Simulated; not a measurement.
# Current across vacuum gaps: Be(0001) / 3.5 Å vacuum / Be(0001) and others, part 2 of 2

The current across several gaps between the same faces, first Be(0001) / 3.5 Å vacuum / Be(0001).

unnamed code; plane-wave DFT, r2SCAN, PAW files; density and current solved under bias between two reservoirs (Landauer), atoms on ideal sites.

So far, voltage drop at 0.25 V (V): step 2 (the sweep at 3.5 Å) 0.192.

**3. The sweep at 4.5 Å, gap 4.5 A, plane to plane**

The electrodes are moved to 4.5 Å; the physical settings stay.

The cell differs from the one that the last finished run ended in (c 64.083 → 65.083 Å).

File input.yaml:

```yaml
crystal:
  lattice:
    - [2.2866, 0.0, 0.0]
    - [-1.1433, 1.9802536883, 0.0]
    - [0.0, 0.0, 65.0829]
  atoms:
    - { symbol: Be, position: [0.3333333333, 0.6666666667, 0.1075551335] }
    - { symbol: Be, position: [0.6666666667, 0.3333333333, 0.13508387] }
    - { symbol: Be, position: [0.3333333333, 0.6666666667, 0.1626126064] }
    - { symbol: Be, position: [0.6666666667, 0.3333333333, 0.1901413428] }
    - { symbol: Be, position: [0.3333333333, 0.6666666667, 0.2176700792] }
    - { symbol: Be, position: [0.6666666667, 0.3333333333, 0.2451988157] }
    - { symbol: Be, position: [0.3333333333, 0.6666666667, 0.2727275521] }
    - { symbol: Be, position: [0.6666666667, 0.3333333333, 0.3002562885] }
    - { symbol: Be, position: [0.3333333333, 0.6666666667, 0.3277850249] }
    - { symbol: Be, position: [0.6666666667, 0.3333333333, 0.3553137614] }
    - { symbol: Be, position: [0.3333333333, 0.6666666667, 0.3828424978] }
    - { symbol: Be, position: [0.6666666667, 0.3333333333, 0.4103712342] }
    - { symbol: Be, position: [0.3333333333, 0.6666666667, 0.4378999707] }
    - { symbol: Be, position: [0.6666666667, 0.3333333333, 0.4654287071] }
    - { symbol: Be, position: [0.6666666667, 0.3333333333, 0.5345712929] }
    - { symbol: Be, position: [0.3333333333, 0.6666666667, 0.5621000293] }
    - { symbol: Be, position: [0.6666666667, 0.3333333333, 0.5896287658] }
    - { symbol: Be, position: [0.3333333333, 0.6666666667, 0.6171575022] }
    - { symbol: Be, position: [0.6666666667, 0.3333333333, 0.6446862386] }
    - { symbol: Be, position: [0.3333333333, 0.6666666667, 0.6722149751] }
    - { symbol: Be, position: [0.6666666667, 0.3333333333, 0.6997437115] }
    - { symbol: Be, position: [0.3333333333, 0.6666666667, 0.7272724479] }
    - { symbol: Be, position: [0.6666666667, 0.3333333333, 0.7548011843] }
    - { symbol: Be, position: [0.3333333333, 0.6666666667, 0.7823299208] }
    - { symbol: Be, position: [0.6666666667, 0.3333333333, 0.8098586572] }
    - { symbol: Be, position: [0.3333333333, 0.6666666667, 0.8373873936] }
    - { symbol: Be, position: [0.6666666667, 0.3333333333, 0.86491613] }
    - { symbol: Be, position: [0.3333333333, 0.6666666667, 0.8924448665] }
kpoints:
  mp_grid: { grid: [10, 10, 1] }
hamiltonian:
  xc: r2scan
scf:
  occupations: { method: fermi_dirac, width: 0.1 }
  max_iter: 80
output:
  current_voltage:
    leads: [[6, 8], [20, 22]]
    bias: [0.25, 0.5, 1.0]
    kmesh: [22, 22]
    de: 0.036
    electrode_ends: [13, 14]
  write_potential: true
  write_density: true
  volumetric_format: npy
```

On the command line:

```
dft run input.yaml --threads 8 --pin off --max-ram 14336MiB --backend cpu --events-out ev --progress --plain --runs-dir out
```

Numbers of over 12 decimals in the logs are rounded to 6 here.

Log:

```text
[...]
Crystal: 28 atoms, lattice volume = 294.699 Å³
Basis set: ecut = 500 eV, 7335 PW (Γ), exchange–correlation on 72×72×1920 points (64 copies of the dense FFT grid, shifted against one another)
Bands: 56, of which v1, the nominal top of the filled ones, is band 28 counted from 1 (27 counted from 0)
Symmetry: 12 space group operations
[...]
k-points: 14 of 100 (time reversal used)
[...]
k-point 2: bands = [... 24 lower, 1.3617, 1.3790, 3.0490, 3.3110, 3.3157, 3.5855, 6.7726, 6.8121, ... 24 higher]
  k-point 13: bands = [... 24 lower, 4.5292, 4.5296, 4.5523, 4.5525, 4.7202, 4.7204, 4.8910, 4.8941, ... 24 higher]
--- Current–voltage curve ---
[...]
electrodes : end at 30.29 and 34.79 Å
  density    : 77 bands, filled at a thermal energy of 1.000e-1 eV; current at 300 K
[...]
At 0 V the conductance is 1.4620e-7 S, 3.2288e12 S/m².
[key lines of the parts left out:]
SCF converged after 8 iterations
Free energy (F): -2611.091350 eV
Fermi energy:    4.743456 eV
```

Elapsed: 46 s, on 8 threads of Intel Xeon 6975P-C (Granite Rapids), shared host; peak memory 2.4 GiB; 5.1 min of CPU time.

This step gave:

```yaml
free_energy: -2611.0914 eV
energy_at_zero_smearing: -2611.0092 eV
fermi_energy: 4.743 eV
conductance_at_0_v: 3.23e12 S/m²
conductance_at_0_v_per_cell: 0.001887 G₀
current_at_0p25_v: 2.88e-8 A
voltage_drop_at_0p25_v: 0.2342 V
current_at_0p5_v: 4.27e-8 A
voltage_drop_at_0p5_v: 0.4823 V
current_at_1_v: 7.33e-8 A
voltage_drop_at_1_v: 0.9829 V
i_v_at_the_lowest_positive_bias_per_cell: 0.001485 G₀
```

Cell area 4.528 Å². Current through one cell, I against bias:

```tsv
bias (V)	current through one cell, I (nA)
0.000	0
0.250	28.8
0.500	42.7
1.000	73.3
```

I/V at 0.25 V is 0.001485 G0 per cell, against 0.02730 at 3.5 Å. The conductance at 0 V is 1.3 times that: the 0 V transmission averaged over ±0.125 eV is 0.0019; the step from there to 0.0015 is the change of the transmission under bias.

**4. The sweep at 5.5 Å, gap 5.5 A, plane to plane**

The gap changes to 5.5 Å.

The cell differs from the one that the last finished run ended in (c 65.083 → 66.083 Å).

File input.yaml:

```yaml
crystal:
  lattice:
    - [2.2866, 0.0, 0.0]
    - [-1.1433, 1.9802536883, 0.0]
    - [0.0, 0.0, 66.0829]
  atoms:
    - { symbol: Be, position: [0.3333333333, 0.6666666667, 0.1059275546] }
    - { symbol: Be, position: [0.6666666667, 0.3333333333, 0.1330397122] }
    - { symbol: Be, position: [0.3333333333, 0.6666666667, 0.1601518698] }
    - { symbol: Be, position: [0.6666666667, 0.3333333333, 0.1872640275] }
    - { symbol: Be, position: [0.3333333333, 0.6666666667, 0.2143761851] }
    - { symbol: Be, position: [0.6666666667, 0.3333333333, 0.2414883427] }
    - { symbol: Be, position: [0.3333333333, 0.6666666667, 0.2686005003] }
    - { symbol: Be, position: [0.6666666667, 0.3333333333, 0.2957126579] }
    - { symbol: Be, position: [0.3333333333, 0.6666666667, 0.3228248155] }
    - { symbol: Be, position: [0.6666666667, 0.3333333333, 0.3499369731] }
    - { symbol: Be, position: [0.3333333333, 0.6666666667, 0.3770491307] }
    - { symbol: Be, position: [0.6666666667, 0.3333333333, 0.4041612883] }
    - { symbol: Be, position: [0.3333333333, 0.6666666667, 0.4312734459] }
    - { symbol: Be, position: [0.6666666667, 0.3333333333, 0.4583856035] }
    - { symbol: Be, position: [0.6666666667, 0.3333333333, 0.5416143965] }
    - { symbol: Be, position: [0.3333333333, 0.6666666667, 0.5687265541] }
    - { symbol: Be, position: [0.6666666667, 0.3333333333, 0.5958387117] }
    - { symbol: Be, position: [0.3333333333, 0.6666666667, 0.6229508693] }
    - { symbol: Be, position: [0.6666666667, 0.3333333333, 0.6500630269] }
    - { symbol: Be, position: [0.3333333333, 0.6666666667, 0.6771751845] }
    - { symbol: Be, position: [0.6666666667, 0.3333333333, 0.7042873421] }
    - { symbol: Be, position: [0.3333333333, 0.6666666667, 0.7313994997] }
    - { symbol: Be, position: [0.6666666667, 0.3333333333, 0.7585116573] }
    - { symbol: Be, position: [0.3333333333, 0.6666666667, 0.7856238149] }
    - { symbol: Be, position: [0.6666666667, 0.3333333333, 0.8127359725] }
    - { symbol: Be, position: [0.3333333333, 0.6666666667, 0.8398481302] }
    - { symbol: Be, position: [0.6666666667, 0.3333333333, 0.8669602878] }
    - { symbol: Be, position: [0.3333333333, 0.6666666667, 0.8940724454] }
kpoints:
  mp_grid: { grid: [10, 10, 1] }
hamiltonian:
  xc: r2scan
scf:
  occupations: { method: fermi_dirac, width: 0.1 }
  max_iter: 80
output:
  current_voltage:
    leads: [[6, 8], [20, 22]]
    bias: [0.25, 0.5, 1.0]
    kmesh: [22, 22]
    de: 0.036
    electrode_ends: [13, 14]
  write_potential: true
  write_density: true
  volumetric_format: npy
```

Log:

```text
[...]
Crystal: 28 atoms, lattice volume = 299.227 Å³
Basis set: ecut = 500 eV, 7423 PW (Γ), exchange–correlation on 72×72×1944 points (64 copies of the dense FFT grid, shifted against one another)
Bands: 56, of which v1, the nominal top of the filled ones, is band 28 counted from 1 (27 counted from 0)
Symmetry: 12 space group operations
[...]
k-points: 14 of 100 (time reversal used)
[...]
k-point 13: bands = [... 24 lower, 4.3748, 4.3748, 4.3977, 4.3977, 4.5659, 4.5659, 4.7388, 4.7392, ... 24 higher]
--- Current–voltage curve ---
[...]
electrodes : end at 30.29 and 35.79 Å
  density    : 77 bands, filled at a thermal energy of 1.000e-1 eV; current at 300 K
[...]
+0.25     1.3576e-9          8.7365e-10            1.3578e-9      3.2522e-15     +0.247           1.96e-3           90.0   8
[...]
At 0 V the conductance is 7.2509e-9 S, 1.6013e11 S/m².
[key lines of the parts left out:]
SCF converged after 8 iterations
Free energy (F): -2611.075467 eV
Fermi energy:    4.588691 eV
```

It took 46 s on 8 threads; peak memory 2.4 GiB; 5.1 min of CPU time.

This step gave:

```yaml
free_energy: -2611.0755 eV
energy_at_zero_smearing: -2610.9944 eV
fermi_energy: 4.589 eV
conductance_at_0_v: 1.60e11 S/m²
conductance_at_0_v_per_cell: 9.36e-5 G₀
current_at_0p25_v: 1.36e-9 A
voltage_drop_at_0p25_v: 0.2467 V
current_at_0p5_v: 1.95e-9 A
voltage_drop_at_0p5_v: 0.4963 V
current_at_1_v: 3.55e-9 A
voltage_drop_at_1_v: 0.9943 V
i_v_at_the_lowest_positive_bias_per_cell: 7.01e-5 G₀
```

Cell area 4.528 Å². Table of current through one cell, I by bias:

```tsv
bias (V)	current through one cell, I (nA)
0.000	0
0.250	1.36
0.500	1.95
1.000	3.55
```

I/V at 0.25 V is 7.01e-5 G0 per cell, against 0.001485 at 4.5 Å. The conductance at 0 V is 1.3 times that: the 0 V transmission averaged over ±0.125 eV is 9.3e-5; the step from there to 7.0e-5 is the change of the transmission under bias.

**5. Gap of 6.5 Å, plane to plane**

The electrodes are moved to 6.5 Å; the physical settings stay.

The cell differs from the one that the last finished run ended in (c 66.083 → 67.083 Å).

File input.yaml:

```yaml
crystal:
  lattice:
    - [2.2866, 0.0, 0.0]
    - [-1.1433, 1.9802536883, 0.0]
    - [0.0, 0.0, 67.0829]
  atoms:
    - { symbol: Be, position: [0.3333333333, 0.6666666667, 0.1043485001] }
    - { symbol: Be, position: [0.6666666667, 0.3333333333, 0.1310564988] }
    - { symbol: Be, position: [0.3333333333, 0.6666666667, 0.1577644974] }
    - { symbol: Be, position: [0.6666666667, 0.3333333333, 0.184472496] }
    - { symbol: Be, position: [0.3333333333, 0.6666666667, 0.2111804946] }
    - { symbol: Be, position: [0.6666666667, 0.3333333333, 0.2378884932] }
    - { symbol: Be, position: [0.3333333333, 0.6666666667, 0.2645964918] }
    - { symbol: Be, position: [0.6666666667, 0.3333333333, 0.2913044904] }
    - { symbol: Be, position: [0.3333333333, 0.6666666667, 0.318012489] }
    - { symbol: Be, position: [0.6666666667, 0.3333333333, 0.3447204876] }
    - { symbol: Be, position: [0.3333333333, 0.6666666667, 0.3714284862] }
    - { symbol: Be, position: [0.6666666667, 0.3333333333, 0.3981364849] }
    - { symbol: Be, position: [0.3333333333, 0.6666666667, 0.4248444835] }
    - { symbol: Be, position: [0.6666666667, 0.3333333333, 0.4515524821] }
    - { symbol: Be, position: [0.6666666667, 0.3333333333, 0.5484475179] }
    - { symbol: Be, position: [0.3333333333, 0.6666666667, 0.5751555165] }
    - { symbol: Be, position: [0.6666666667, 0.3333333333, 0.6018635151] }
    - { symbol: Be, position: [0.3333333333, 0.6666666667, 0.6285715138] }
    - { symbol: Be, position: [0.6666666667, 0.3333333333, 0.6552795124] }
    - { symbol: Be, position: [0.3333333333, 0.6666666667, 0.681987511] }
    - { symbol: Be, position: [0.6666666667, 0.3333333333, 0.7086955096] }
    - { symbol: Be, position: [0.3333333333, 0.6666666667, 0.7354035082] }
    - { symbol: Be, position: [0.6666666667, 0.3333333333, 0.7621115068] }
    - { symbol: Be, position: [0.3333333333, 0.6666666667, 0.7888195054] }
    - { symbol: Be, position: [0.6666666667, 0.3333333333, 0.815527504] }
    - { symbol: Be, position: [0.3333333333, 0.6666666667, 0.8422355026] }
    - { symbol: Be, position: [0.6666666667, 0.3333333333, 0.8689435012] }
    - { symbol: Be, position: [0.3333333333, 0.6666666667, 0.8956514999] }
kpoints:
  mp_grid: { grid: [10, 10, 1] }
hamiltonian:
  xc: r2scan
scf:
  occupations: { method: fermi_dirac, width: 0.1 }
  max_iter: 80
output:
  current_voltage:
    leads: [[6, 8], [20, 22]]
    bias: [0.25, 0.5, 1.0]
    kmesh: [22, 22]
    de: 0.036
    electrode_ends: [13, 14]
  write_potential: true
  write_density: true
  volumetric_format: npy
```

Log:

```text
[...]
Crystal: 28 atoms, lattice volume = 303.755 Å³
Basis set: ecut = 500 eV, 7559 PW (Γ), exchange–correlation on 72×72×2000 points (64 copies of the dense FFT grid, shifted against one another)
Bands: 56, of which v1, the nominal top of the filled ones, is band 28 counted from 1 (27 counted from 0)
Symmetry: 12 space group operations
[...]
k-points: 14 of 100 (time reversal used)
[...]
density    : 77 bands, filled at a thermal energy of 1.000e-1 eV; current at 300 K
[...]
+0.25    5.7355e-11          3.3097e-11           5.7356e-11      1.6352e-16     +0.249           1.65e-3           90.4   7
      +0.5    8.0435e-11          6.5196e-11           8.0427e-11      9.6812e-15     +0.497           3.33e-3           90.6   8
        +1    1.5346e-10          1.4158e-10           1.5314e-10      1.0224e-14     +0.995           6.66e-3           90.9   12
  At 0 V the conductance is 3.1212e-10 S, 6.8930e9 S/m².
[key lines of the parts left out:]
SCF converged after 8 iterations
Free energy (F): -2611.070629 eV
Fermi energy:    4.440197 eV
```

Wall time 48 s (8 threads); peak memory 2.4 GiB; 5.3 min of CPU time.

This step gave:

```yaml
free_energy: -2611.0706 eV
energy_at_zero_smearing: -2610.9896 eV
fermi_energy: 4.440 eV
conductance_at_0_v: 6.89e9 S/m²
conductance_at_0_v_per_cell: 4.03e-6 G₀
current_at_0p25_v: 5.74e-11 A
voltage_drop_at_0p25_v: 0.2486 V
current_at_0p5_v: 8.04e-11 A
voltage_drop_at_0p5_v: 0.4973 V
current_at_1_v: 1.53e-10 A
voltage_drop_at_1_v: 0.9947 V
i_v_at_the_lowest_positive_bias_per_cell: 2.96e-6 G₀
```

Cell area 4.528 Å². Table of current through one cell, I by bias:

```tsv
bias (V)	current through one cell, I (pA)
0.000	0
0.250	57.4
0.500	80.4
1.000	153
```

I/V at 0.25 V is 2.96e-6 G0 per cell, against 7.01e-5 at 5.5 Å. The conductance at 0 V is 1.4 times that: the 0 V transmission averaged over ±0.125 eV is 4.0e-6; the step from there to 3.0e-6 is the change of the transmission under bias.

By hand for the two widest gaps: β = ln(7.0e-5/3.0e-6) / (6.5 − 5.5) Å = 3.16 Å⁻¹, and ħ²β²/8m = 0.9525 eV Å² × β² = 9.54 eV.

**6. Cost and result by level**

Times are for 8 threads of Intel Xeon 6975P-C (Granite Rapids), shared host. Results by setting:

```tsv
no.	gap (A, plane to plane)	I/V at the lowest positive bias, per cell (G₀)	current at 0.25 V (A)	current at 0.5 V (A)	time	memory (GiB)
1	3.5	0.02730	5.29e-7	8.40e-7	49 s	2.4
2	4.5	0.001485	2.88e-8	4.27e-8	46 s	2.4
3	5.5	7.01e-5	1.36e-9	1.95e-9	46 s	2.4
4	6.5	2.96e-6	5.74e-11	8.04e-11	48 s	2.4
```

The runs together. The transmission per spin at 0 V, zone mean by energy, zero at the Fermi level:

```tsv
energy (eV)	3.5	4.5	5.5	6.5
-0.288	0.0390	0.00198	9.3e-5	3.8e-6
-0.252	0.0414	0.00214	1.0e-4	4.1e-6
-0.216	0.0447	0.00239	1.1e-4	4.5e-6
-0.180	0.0496	0.00285	1.3e-4	5.3e-6
-0.144	0.0566	0.00412	1.9e-4	7.5e-6
-0.108	0.0332	0.00193	9.7e-5	4.2e-6
-0.072	0.0339	0.00207	1.0e-4	4.5e-6
-0.036	0.0335	0.00217	1.1e-4	4.8e-6
0.000	0.0296	0.00161	7.9e-5	3.4e-6
0.036	0.0299	0.00167	8.3e-5	3.6e-6
0.072	0.0301	0.00175	8.7e-5	3.8e-6
0.108	0.0299	0.00184	9.2e-5	4.0e-6
0.144	0.0307	0.00201	1.0e-4	4.4e-6
0.180	0.0298	0.00214	1.1e-4	4.8e-6
0.216	0.0218	9.7e-4	4.6e-5	1.9e-6
0.252	0.0226	9.9e-4	4.6e-5	1.9e-6
0.288	0.0236	0.00101	4.7e-5	2.0e-6
```

**7. Outcome**

```json
{
 "I/V at 0.25 V, gap 3.5 Å": "0.02730 G0 per cell",
 "I/V at 0.25 V, gap 4.5 Å": "0.001485 G0 per cell",
 "I/V at 0.25 V, gap 5.5 Å": "7.01e-5 G0 per cell",
 "I/V at 0.25 V, gap 6.5 Å": "2.96e-6 G0 per cell",
 "decay constant β over all gaps": "3.04 Å⁻¹",
 "decay constant β between the two widest gaps": "3.16 Å⁻¹",
 "apparent barrier ħ²β²/8m from the widest gaps": "9.54 eV"
}
```

In words: Between the two widest gaps the current (at 0.25 V) falls by a factor of 24 per ångström (β = 3.2 Å⁻¹), an apparent barrier of 9.5 eV. The gaps are counted from plane to plane of nuclei. Over all gaps β is 3.0 Å⁻¹. That is more than any work function: where a lead has no states near the zone centre at the Fermi level, the current comes from states with a large wavevector along the surface, which adds ħ²k²/2m to the barrier. The conductance at 0 V is 1.3 times I/V at 4.5 Å, 1.3 times I/V at 5.5 Å and 1.4 times I/V at 6.5 Å. At 6.5 Å the 0 V transmission averaged over ±0.125 eV is 4.0e-6; the step from there to 3.0e-6 is the change of the transmission under bias. The decay is taken from the current. At 1 V the share of the bias that falls between the cuts in the two leads rises from 87 % at 3.5 Å to 99.5 % at 6.5 Å. On every other k-point the current at 6.5 Å differs by up to 42 % (at 0.25 V), so the mesh isn't converged.

[Logs are printed without paths, hosts, clocks, repeated set-up lines and the standing remarks that a program may print on its own settings, such as how far it seeks lower states.]

[Hosts, paths, dates, database ids (printed as entryN), source tags and the programs' standing remarks are cut or masked in the printed files.]
